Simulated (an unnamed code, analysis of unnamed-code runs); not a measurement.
# Calculated records

C_Si-V_C (Si site 2) axial (+1) in SiC (P6_3mc): an excited state by ΔSCF. The cell holds 255 atoms: 127 Si and 128 C. Its edges and angles: a = 12.234 Å, b = 12.234 Å, c = 20.024 Å, α = 90.0°, β = 90.0°, γ = 120.0°. It derives from SiC (space group P6_3mc). Nearest the centre at fractional (0.333, 0.417, 0.672): C90 at 1.42 Å, C93 at 2.16 Å, C172 at 2.16 Å, C108 at 2.16 Å, Si89 at 2.38 Å, Si168 at 2.38 Å, Si104 at 2.39 Å, Si74 at 3.15 Å. The cell carries charge +1. The calculation used plane-wave PAW DFT, LDA; Delta-SCF with one electron moved between two levels, relaxation of all atoms (and 4 further levels or steps) in the unnamed code and analysis of the unnamed code runs 0.2.0, with cutoff 420 eV, 1×1×1 k-mesh, smearing width 0.01 eV, host energy dense -426.102 eV/atom, host miss at planned k 0.0329626 eV/atom, planned k 1x1x1 Gamma-centred, transition between two localised levels, KS gap 0.8292 eV, participation (9.50213, 43.047), PAW set soft 2, cell from the host's, relaxed in a run of its own in one of its runs. The zero-phonon energy (LDA) is 0.88 eV. The vertical absorption is 1.06 eV, the vertical emission is 0.68 eV and the Stokes shift is 0.37 eV. The ΔQ is 0.56 amu½ Å, the Huang–Rhys factor on the line (ground state) is 2.7 and the phonon energy of the effective mode is 72 meV. The radiative lifetime is 5792 ns. It took 13 runs, 67 s in all on 1 × NVIDIA GB200 with 12 threads of Arm Neoverse V2, shared host (the runs of this entry). C_Si-V_C at charge +1 has its zero-phonon energy at 0.88 eV under LDA, with vertical energies of 1.06 eV up and 0.68 eV down. From the lower to the upper state's minimum the largest moves are about 0.04 Å, by 3 C atoms, 2.2 Å from the defect's centre. The cell carries charge +1 in a uniform background. The run is spin-polarised, with a total moment of 1.00 μB a cell (absolute 1.04). One k-point samples the zone, so gaps and level spacings can miss the band edges. The program's warnings: band table not solved further, moment headroom below auto and near symmetry operation missed by atoms. What this leaves open: LDA makes the gap too small and tends to spread out bound carriers.

[Hosts, paths, dates, database ids (printed as entryN), source tags and the programs' standing remarks are cut or masked in the printed files.]
